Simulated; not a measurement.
# MoSSe/MoSSe (bilayer of trigonal-prismatic sheets): the gap up the ladder of methods

Which level of theory is worth its cost for the gap of MoSSe/MoSSe (bilayer of trigonal-prismatic sheets)?

Method: density functionals, hybrids and G0W0, plane waves, PAW.

## (1) Set-up

The cell holds 6 atoms: 2 Mo, 2 S and 2 Se. Its edges and angles: a = 3.217 Å, b = 3.217 Å, c = 41.900 Å, α = 90.0°, β = 90.0°, γ = 120.0°. Regions: layer 1 (MoSSe), 3 atoms (1 Mo, 1 S and 1 Se); layer 2 (MoSSe), 3 atoms (1 Mo, 1 S and 1 Se). Vacuum lies along c.

The structure was relaxed with PBE-D3(BJ). The runs that relaxed it are not among those shown. The Coulomb interaction is cut off across the vacuum.

## (2) PBE on the 9×9×1 mesh

The cheap functional maps the bands first; the places of the edges decide which points the dearer methods must see.

This step: DFT, PBE, plane waves, PAW; PAW set soft_1.

Contents of input.yaml:

```yaml
crystal:
  lattice:
    - [3.216814335, 0.0, 0.0]
    - [-1.6084071675, 2.7858429333, 0.0]
    - [0.0, 0.0, 41.9]
  atoms:
    - { symbol: Mo, position: [0.3333333333, 0.6666666667, 0.4295012401] }
    - { symbol: S, position: [0.6666666667, 0.3333333333, 0.4660014567] }
    - { symbol: Se, position: [0.6666666667, 0.3333333333, 0.388706206] }
    - { symbol: Mo, position: [0.6666666667, 0.3333333333, 0.5705244243] }
    - { symbol: S, position: [0.0, 0.0, 0.5339944824] }
    - { symbol: Se, position: [0.0, 0.0, 0.611293794] }
  periodic: [true, true, false]
kpoints:
  mp_grid: { grid: [9, 9, 1] }
  band_path:
    path:
      - [0, 0, 0]
      - [0.5, 0, 0]
      - [0.3333333333333, 0.3333333333333, 0]
      - [0, 0, 0]
    npoints: 10
hamiltonian:
  xc: pbe
  pseudopotentials: { kind: paw, paw: { folder: soft_1 } }
scf:
  occupations: { method: fermi_dirac, width: 0.02 }
  n_extra_bands: 6
output:
  eigenvalues: true
  write_density: true
  write_potential: true
  elf: true
  volumetric_format: npy
```

Command:

```bash
dft run input.yaml --threads 4 --pin off --max-ram 17510MiB --backend cpu --events-out ev --progress --plain --runs-dir out
```

Numbers of over 12 decimals in the logs are rounded to 6 here.

The log of the run:

```text
scf.n_extra_bands = 6 over 36 filled bands (N_el = 72.0): the run solves 42 bands
Engine: dft, x86_64-unknown-linux-gnu
Pseudopotentials: kind: paw
Pseudopotential: Mo, paw, valence charge 14, recommended cutoff 420 eV (normal), soft_1/Mo.paw
Pseudopotential: S, paw, valence charge 6, recommended cutoff 420 eV (normal), soft_1/S.paw
Pseudopotential: Se, paw, valence charge 16, recommended cutoff 420 eV (normal), soft_1/Se.paw
Functional definition: PBE
  parameter kappa = 0.804
  parameter beta = 0.066725
  exchange = pbe_x(kappa = kappa, mu = beta*pi^2/3)
  correlation = pbe_c(beta = beta)
Crystal: 6 atoms, lattice volume = 375.489 Å³
Basis set: ecut = 420 eV, 7461 PW (Γ)
Bands: 42, of which v1, the nominal top of the filled ones, is band 36 counted from 1 (35 counted from 0)
Symmetry: 6 space group operations
Space group: P3m1 (ITA 156), of the structure as read, at distance tolerance 7.2e-5 Å
k-points: 12 of 81 (time reversal used)
Non-local potential: Mo, projectors of the file, l = 0: 3, l = 1: 2, l = 2: 2, l = 3: 1
Non-local potential: S, projectors of the file, l = 0: 2, l = 1: 2, l = 2: 1
Non-local potential: Se, projectors of the file, l = 0: 2, l = 1: 2, l = 2: 3, l = 3: 1
PAW form: soft (Blöchl's): semilocal exchange-correlation on the pseudo side does not see the compensation charge
PAW one-centre angular grid: Mo, 590 points (default); XC on 64 Gauss nodes
PAW one-centre angular grid: S, 110 points (default); XC on 64 Gauss nodes
PAW one-centre angular grid: Se, 590 points (default); XC on 64 Gauss nodes
Initial density: superposition of atomic densities (neutral atoms: chi_scale 0, normalization atom)
Initial wavefunctions: pseudopotential atomic-orbital guess
Functional: x = pbe(κ = 0.804, μ = 0.219515), c = pbe(β = 0.066725)
SCF iter   1: F=—  HF=-22661.415648 eV  |F-HF|=—  |Δ(HF+E_count)|=         —  Δρ=4.31e-2  dr2=1.09e1  ethr=3.10e-3  ⟨swp⟩=16.8  Hψ=3322  notcnv=0
preconditioner: auto → Resta (q_TF=auto, 2.072 Å⁻¹)  ε∞=2.9  [insulator: Δε(μ)=1.163 eV  Ē_g=8.350 eV  σ=0.020 eV  W_gap=1.00  n_scr=26 (ndim 8)  ℏωp=11.5 eV  f_vac=0.686  D(μ)=0.00/eV (n_scr^D=0)  ε∞_Penn≈2.9  vacuum switching on, ρ_ref=5.1e-3 e/Å³]
SCF iter   2: F=—  HF=-22660.067595 eV  |F-HF|=—  |Δ(HF+E_count)|=    1.35e0  Δρ=2.62e-2  dr2=8.19e0  ethr=3.10e-3  ⟨swp⟩=4.6  Hψ=1396  notcnv=0  defer=20
preconditioner: auto → LDOS  [insulator: Δε(μ)=0.150 eV  Ē_g=7.324 eV  σ=0.020 eV  W_gap=0.95  n_scr=26 (ndim 8)  ℏωp=11.5 eV  f_vac=0.686  D(μ)=0.08/eV (n_scr^D=2)  ε∞_Penn≈3.5  β→1.0]
SCF iter   3: F=—  HF=-22659.389264 eV  |F-HF|=—  |Δ(HF+E_count)|=   6.78e-1  Δρ=1.33e-2  dr2=2.86e0  ethr=3.10e-3  ⟨swp⟩=4.8  Hψ=1153  notcnv=0  defer=13
SCF iter   4: F=—  HF=-22659.086518 eV  |F-HF|=—  |Δ(HF+E_count)|=   3.03e-1  Δρ=6.06e-3  dr2=1.17e0  ethr=3.10e-3  ⟨swp⟩=3.0  Hψ=761  notcnv=0  defer=19
SCF iter   5: F=—  HF=-22658.998811 eV  |F-HF|=—  |Δ(HF+E_count)|=   8.77e-2  Δρ=3.34e-3  dr2=1.82e-1  ethr=1.62e-3  ⟨swp⟩=3.8  Hψ=907  notcnv=0  defer=19
SCF iter   6: F=—  HF=-22658.989105 eV  |F-HF|=—  |Δ(HF+E_count)|=   9.71e-3  Δρ=1.31e-3  dr2=3.27e-2  ethr=2.53e-4  ⟨swp⟩=2.9  Hψ=786  notcnv=0  defer=19
SCF iter   7: F=—  HF=-22658.987140 eV  |F-HF|=—  |Δ(HF+E_count)|=   1.96e-3  Δρ=3.99e-4  dr2=2.68e-3  ethr=4.54e-5  ⟨swp⟩=3.3  Hψ=830  notcnv=0  defer=19
SCF iter   8: F=—  HF=-22658.987043 eV  |F-HF|=—  |Δ(HF+E_count)|=   9.75e-5  Δρ=2.43e-4  dr2=2.35e-4  ethr=3.72e-6  ⟨swp⟩=3.1  Hψ=939  notcnv=0  defer=19
SCF iter   9: F=—  HF=-22658.987046 eV  |F-HF|=—  |Δ(HF+E_count)|=   3.38e-6  Δρ=1.16e-4  dr2=1.07e-4  ethr=3.27e-7  ⟨swp⟩=3.3  Hψ=1000  notcnv=0  defer=19
SCF iter  10: F=—  HF=-22658.987039 eV  |F-HF|=—  |Δ(HF+E_count)|=   7.12e-6  Δρ=4.93e-5  dr2=9.86e-6  ethr=1.49e-7  ⟨swp⟩=3.1  Hψ=756  notcnv=0  defer=17
SCF iter  11: F=—  HF=-22658.987047 eV  |F-HF|=—  |Δ(HF+E_count)|=   8.48e-6  Δρ=1.77e-5  dr2=9.96e-7  ethr=1.37e-8  ⟨swp⟩=2.9  Hψ=907  notcnv=0  defer=17
SCF iter  12: F=—  HF=-22658.987048 eV  |F-HF|=—  |Δ(HF+E_count)|=   2.83e-7  Δρ=6.90e-6  dr2=3.19e-7  ethr=1.38e-9  ⟨swp⟩=3.5  Hψ=1153  notcnv=0  defer=17
SCF iter  13: F=-22658.987048 eV  HF=-22658.987048 eV  |F-HF|=5.59e-8  |Δ(HF+E_count)|=   4.45e-8  Δρ=3.20e-6  dr2=7.31e-8  ethr=1.39e-10  ⟨swp⟩=13.7  Hψ=2243  notcnv=0
SCF 1 converged in 13 iterations: F = -22658.987048 eV  dr2 = 7.31e-8
[...]
NSCF: frozen V_eff on 31 k-points
WARN: The output density's exchange-correlation potential varies sharply where the density is thin. Do not read a vacuum level from v_tot or v_xc, or from such a field of the output density. On a cell that repeats whose density bears no net charge and no dipole along the vacuum's axis use v_es (v_loc + v_h of the components); under efield.dipole_correction with no amplitude use v_es + v_field, which holds any externa [...]
SCF converged after 13 iterations
Free energy (F): -22658.987048 eV
Harris-Foulkes:  -22658.987048 eV  (|F-HF|=5.59e-8)
Internal energy: -22658.987048 eV  (E = F + TS)
E sigma→0 (E₀):  -22658.987048 eV
Fermi energy:    -4.068515 eV
--- Per-component energies (eV) ---
  E_band       = -2166.789043
  E_kinetic    = 1279.733924
  E_local      = -335611.614710  (includes V_loc(G=0)·N_el)
  E_nonlocal   = -343.113308
  E_hartree    = 167005.053903
  E_xc         = -702.077836
  E_vxc        = -787.853135  (∫ρ·V_xc dr)
  E_paw        = -11900.406423  (= ΣΔE_a)
  E_vpaw       = -714.005852  (= ΣTr[D̂ρ^β])
  E_aug_tail   = -0.000640  (compensation charges beyond the density's cutoff)
  E_ewald      = 157613.438043
  E_smearing   = -0.000000  (= −TS)
  E_closure    = 0.000000  (closes the sum)
  Σ components = -22658.987048   (vs F -22658.987048, Δ=0.00e0)
--- Band table (eV; the first three rows and the last of 12) ---
  k-point 0: bands = [... 32 lower, -6.3436, -6.3436, -5.6480, -4.4853, -2.4625, -2.4625, -2.2991, -2.2991, ... 2 higher]
  k-point 1: bands = [... 32 lower, -6.3807, -6.2601, -5.6574, -4.8196, -2.7510, -2.6733, -2.5769, -2.4471, ... 2 higher]
  k-point 2: bands = [... 32 lower, -6.6666, -6.4761, -5.9157, -5.6167, -3.3936, -3.1625, -2.8538, -2.6752, ... 2 higher]
  k-point 11: bands = [... 32 lower, -7.4746, -7.2850, -5.2901, -5.1937, -3.6187, -3.5316, -2.5088, -2.4665, ... 2 higher]
```

Elapsed: 19 s, on 4 threads of Intel Xeon Platinum 8375C at 2.90GHz (Ice Lake), shared host; peak memory 0.87 GiB.

Reading the cycles: dr2 is the Hartree energy of the density residual (eV), the measure of convergence; HF is the Harris–Foulkes estimate of the energy, which meets the free energy F at convergence.

Numbers from this step:

- filled bands: 36
- gap: 0.8312 eV
- valence top at: Γ
- conduction bottom at: k = (0.167, 0.167, 0.000)
- least direct gap: 1.575 eV
- cell height: 41.90 Å
- thickness between outer atoms: 9.326 Å
- ionisation potential (top face): 4.439 eV
- electron affinity (top face): 3.608 eV

The gap is indirect, with the least direct gap 0.74 eV higher.

## (3) PBE+SOC on the 9×9×1 mesh

The many-body steps leave out spin-orbit coupling, so its effect is taken from a two-component run, with twice the bands.

This step: DFT, PBE with spin-orbit coupling, plane waves, PAW; PAW set soft_1.

Changes to input.yaml since step 2:

```diff
@@ -17,18 +17,17 @@
     path:
-      - [0, 0, 0]
-      - [0.5, 0, 0]
-      - [0.3333333333333, 0.3333333333333, 0]
-      - [0, 0, 0]
-    npoints: 10
+      - [0.0, 0.0, 0.0]
+      - [0.5, 0.0, 0.0]
+      - [0.3333333333, 0.3333333333, 0.0]
+      - [0.1666666667, 0.1666666667, 0.0]
+    npoints: 1
 hamiltonian:
   xc: pbe
-  pseudopotentials: { kind: paw, paw: { folder: soft_1 } }
+  pseudopotentials: { kind: paw_fr, paw: { folder: soft_1 } }
 scf:
   occupations: { method: fermi_dirac, width: 0.02 }
-  n_extra_bands: 6
+  n_extra_bands: 12
+magnetization:
+  noncollinear: true
+  spin_orbit: true
 output:
   eigenvalues: true
-  write_density: true
-  write_potential: true
-  elf: true
-  volumetric_format: npy
```

The log of the run:

```text
[...]
non-collinear run that drives no moment, with spin-orbit: no starting moment large enough to seed its density (crystal.atoms[].spin), no starting occupations that ask for one, no magnetisation constraint and no magnetic field, so the semilocal B_xc is pinned to zero
Crystal: 6 atoms, lattice volume = 375.489 Å³
Basis set: ecut = 420 eV, 7461 PW (Γ)
Bands: 84, of which v1, the nominal top of the filled ones, is band 72 counted from 1 (71 counted from 0)
Symmetry: 6 space group operations + 6 with time reversal
[...]
k-points: 12 of 81 (time reversal used)
Projection manifold: j_resolved (fully-relativistic pseudo-atomic orbitals)
[...]
SCF iter   1: F=—  HF=-22664.097910 eV  |F-HF|=—  |Δ(HF+E_count)|=         —  Δρ=4.31e-2  dr2=1.09e1  dr2_m=0.00e0 (ungated)  ethr=3.10e-3  |M|=0.00e0 ∫|m|=0.00e0 μB  |m|>n=0.0e0 m-floor=0.0e0 τ_xc=0.0e0  β_m=0.30  ⟨swp⟩=12.2  Hψ=6644  notcnv=0
[...]
site 1: m = (+0.0000, +0.0000, +0.0000) μB, |m| = 0.0000 μB  (R = 0.99 Å)
  site 2: m = (+0.0000, +0.0000, +0.0000) μB, |m| = 0.0000 μB  (R = 1.04 Å)
  site 3: m = (+0.0000, +0.0000, +0.0000) μB, |m| = 0.0000 μB  (R = 0.99 Å)
  site 4: m = (+0.0000, +0.0000, +0.0000) μB, |m| = 0.0000 μB  (R = 0.99 Å)
  site 5: m = (+0.0000, +0.0000, +0.0000) μB, |m| = 0.0000 μB  (R = 1.04 Å)
Free energy (F): -22661.662877 eV
[...]
Internal energy: -22661.662877 eV  (E = F + TS)
E sigma→0 (E₀):  -22661.662877 eV
Fermi energy:    -4.064907 eV
[...]
--- Band table (eV; the first three rows and the last of 12) ---
  k-point 0: bands = [... 68 lower, -5.6320, -5.6320, -4.4795, -4.4795, -2.5029, -2.5029, -2.4286, -2.4286, ... 8 higher]
  k-point 1: bands = [... 68 lower, -5.6483, -5.6435, -4.8164, -4.8126, -2.7716, -2.7559, -2.6892, -2.6775, ... 8 higher]
  k-point 2: bands = [... 68 lower, -5.9136, -5.9022, -5.6179, -5.6049, -3.3958, -3.3844, -3.1634, -3.1533, ... 8 higher]
  k-point 11: bands = [... 68 lower, -5.3687, -5.2719, -5.2014, -5.1045, -3.6241, -3.6107, -3.5365, -3.5231, ... 8 higher]
[key lines of the parts left out:]
SCF converged after 12 iterations
Magnetization: |M| = 0.0000 μB,  M = (+0.0000, +0.0000, +0.0000) μB
```

Run time: 51 s. Hardware: 4 threads; peak memory 2.6 GiB; 3.2 min of CPU time.

This step gave:

| Quantity | Value |
| --- | --- |
| gap | 0.8221 eV |
| valence top at | Γ |
| conduction bottom at | k = (0.167, 0.167, 0.000) |
| least direct gap | 1.480 eV |
| cell height | 41.90 Å |
| thickness between outer atoms | 9.326 Å |
| ionisation potential (top face) | 4.433 eV |
| electron affinity (top face) | 3.611 eV |

The gap stands −0.01 eV against PBE.

## (4) HSE06 on the 6×6×1 mesh

HSE06 mixes in a quarter of exact exchange at short range. Exchange couples all pairs of k points, which makes a full band path dear, so levels are read on the mesh and at chosen points.

This step: DFT, HSE06, plane waves, PAW; PAW set soft_1.

Changes to input.yaml since step 3:

```diff
@@ -14,3 +14,3 @@
 kpoints:
-  mp_grid: { grid: [9, 9, 1] }
+  mp_grid: { grid: [6, 6, 1] }
   band_path:
@@ -23,11 +23,12 @@
 hamiltonian:
-  xc: pbe
-  pseudopotentials: { kind: paw_fr, paw: { folder: soft_1 } }
+  xc: hse06
+  pseudopotentials: { kind: paw, paw: { folder: soft_1 } }
 scf:
-  occupations: { method: fermi_dirac, width: 0.02 }
-  n_extra_bands: 12
-magnetization:
-  noncollinear: true
-  spin_orbit: true
+  occupations: { method: fixed }
+  n_extra_bands: 6
 output:
   eigenvalues: true
+  write_density: true
+  write_potential: true
+  elf: true
+  volumetric_format: npy
```

The log of the run:

```text
[...]
davidson cushion auto → on  (no smearing: the cushion is to keep the highest requested band from converging to the state above it; pin scf.eigensolver.cushion to override)
Crystal: 6 atoms, lattice volume = 375.489 Å³
Basis set: ecut = 420 eV, 7461 PW (Γ)
Bands: 42, of which v1, the nominal top of the filled ones, is band 36 counted from 1 (35 counted from 0)
[... 1 set-up line as in the run before ...]
[...]
k-points: 7 of 36 (time reversal used)
[...]
k-point 0: bands = [... 32 lower, -6.9039, -6.9039, -6.1372, -4.8926, -2.1673, -2.1673, -1.9921, -1.9921, ... 2 higher]
  k-point 1: bands = [... 32 lower, -7.1032, -6.9303, -6.2532, -5.6818, -2.9424, -2.7874, -2.4008, -2.3816, ... 2 higher]
  k-point 2: bands = [... 32 lower, -6.9600, -6.8567, -6.8507, -6.6308, -3.0809, -2.9309, -2.8018, -2.7858, ... 2 higher]
  k-point 6: bands = [... 32 lower, -8.2569, -8.0622, -5.6929, -5.5957, -3.5498, -3.4640, -2.1950, -2.1522, ... 2 higher]
  the weakly bound empty levels are not read free of the cell's end (exact_exchange)
[key lines of the parts left out:]
Free energy (F): -22666.947419 eV
Fermi energy:    -4.892583 eV
```

Elapsed: 3.1 min, on 4 threads; peak memory 5.8 GiB.

Numbers from this step:

* gap: 1.343 eV
* valence top at: Γ
* conduction bottom at: K
* least direct gap: 2.046 eV
* ionisation potential (top face): 4.846 eV
* electron affinity (top face): 3.504 eV

The gap stands +0.51 eV against PBE, and the conduction bottom moves to (0.333, 0.333, 0.000).

## (5) G0W0@PBE, 6×6×1 mesh, 553 empty bands, screening to 75 eV, PAW set soft_1 files

Now the one-shot GW correction: screening in the RPA, then the self-energy of the levels asked for. This step takes PAW set soft_1 files.

This step: G0W0 on PBE, plane waves, PAW; PAW set soft_1.

Changes to input.yaml since step 4:

```diff
@@ -15,11 +15,4 @@
   mp_grid: { grid: [6, 6, 1] }
-  band_path:
-    path:
-      - [0.0, 0.0, 0.0]
-      - [0.5, 0.0, 0.0]
-      - [0.3333333333, 0.3333333333, 0.0]
-      - [0.1666666667, 0.1666666667, 0.0]
-    npoints: 1
 hamiltonian:
-  xc: hse06
+  xc: pbe
   pseudopotentials: { kind: paw, paw: { folder: soft_1 } }
@@ -27,8 +20,8 @@
   occupations: { method: fixed }
-  n_extra_bands: 6
-output:
-  eigenvalues: true
-  write_density: true
-  write_potential: true
-  elf: true
-  volumetric_format: npy
+  convergence: { dr2_threshold: 1.0e-10 }
+gw:
+  n_empty_bands: 553
+  ecut_chi: 75.0
+  qp_bands: [v2, c2]
+  qp_kpoints: band_edges
+  screening: { model: contour_deformation }
```

The log of the run:

```text
[...]
Crystal: 6 atoms, lattice volume = 375.489 Å³
Basis set: ecut = 420 eV, 7461 PW (Γ)
Bands: 44, of which v1, the nominal top of the filled ones, is band 36 counted from 1 (35 counted from 0)
[... 1 set-up line as in the run before ...]
[...]
k-points: 7 of 36 (time reversal used)
[...]
1    38     -3.0136   -13.5353    -3.8079   -17.9091  0.7305    -2.4379    -2.4479  root
[...]
6    35     -5.2887   -19.1005     0.5482   -18.6618  0.7224    -5.1795    -5.1792  root
     6    36     -5.1931   -19.1241     0.5439   -18.6933  0.7225    -5.0802    -5.0800  root
     6    37     -3.6187   -16.0216    -3.7545   -20.4543  0.7172    -2.9275    -2.9406  root
     6    38     -3.5324   -16.0296    -3.7498   -20.4578  0.7171    -2.8409    -2.8540  root
[key lines of the parts left out:]
SCF converged after 18 iterations
Free energy (F): -22658.986133 eV
Fermi energy:    -4.486327 eV
```

The job ended after 9.6 min (4 threads; peak memory 6.9 GiB).

Numbers from this step:

```
bands summed                                 : 589
plane waves in the screening matrix          : 539
G0W0 gap on the mesh                         : 1.286 eV
k of the valence top                         : 0, 0, 0
k of the conduction bottom                   : 0.1667, 0.1667, 0
starting gap on the mesh                     : 0.8328 eV
least direct G0W0 gap on the computed points : 2.139 eV
```

The gap on the mesh goes from 0.83 eV to 1.29 eV, a correction of +0.45 eV. Between the two edge states, bare exchange in place of the xc potential would open the gap by 4.81 eV, and correlation takes back 4.36 eV.

## (6) The ladder

Times are wall times on 4 threads of Intel Xeon Platinum 8375C at 2.90GHz (Ice Lake), shared host, good to a factor of about two. G0W0 rows are gaps on the mesh, lowered by the amount that the mesh misses the start's edges, a rough step that assumes the same correction there, and left as they are where G0W0 moved an edge. Each GW time includes its own self-consistent start, and the row with a band path holds that path's cost.

```tsv
level	mesh	empty bands, cutoff	gap (eV)	least direct gap (eV)	time
PBE	9×9×1	-	0.83	1.57	19 s
PBE+SOC	9×9×1	-	0.82	1.48	51 s
HSE06	6×6×1	-	1.34	2.05	3.1 min
G0W0@PBE	6×6×1	553, 75 eV	1.29	-	9.6 min
```

## (7) What came out

```yaml
pbe: 0.83 eV
pbe_soc: 0.82 eV
hse06: 1.34 eV
g0w0_pbe: 1.29 eV (589 bands)
how_g0w0_is_read: gap on the mesh, lowered by the amount that the mesh misses the start's edges, a rough step that assumes the same correction there
known_limits: not at the basis limit; coarse mesh for a sheet; no spin-orbit coupling
```

The lowest rung within 0.25 eV of G0W0@PBE is HSE06 (1.34 eV). Of the functionals, HSE06 lies nearest G0W0@PBE (+0.06 eV), at 0.32 times its time. Spin-orbit coupling changes the PBE gap by −0.009 eV; only rows marked SOC hold it. Bands and cutoff are finite, so the gap is not at the basis limit. The miss can reach some tenths of an eV and take either sign; the mesh is an error of its own. The mesh in the plane is coarse for a sheet; gap and any exciton binding can still move on denser ones.

[Paths, hosts, dates, memory and timing lines, banners, echoed tables and standing remarks are left out of the program output.]

[Logs are printed without paths, hosts, clocks, repeated set-up lines and the standing remarks that a program may print on its own settings, such as how far it seeks lower states.]

[Runs of the session that timed out or met a known fault of the program may be left out.]

[Cells called generated may have been cut or substituted from an entry of the Crystallography Open Database or the Materials Project.]

[Hosts, paths, dates, database ids (printed as entryN), source tags and the programs' standing remarks are cut or masked in the printed files.]
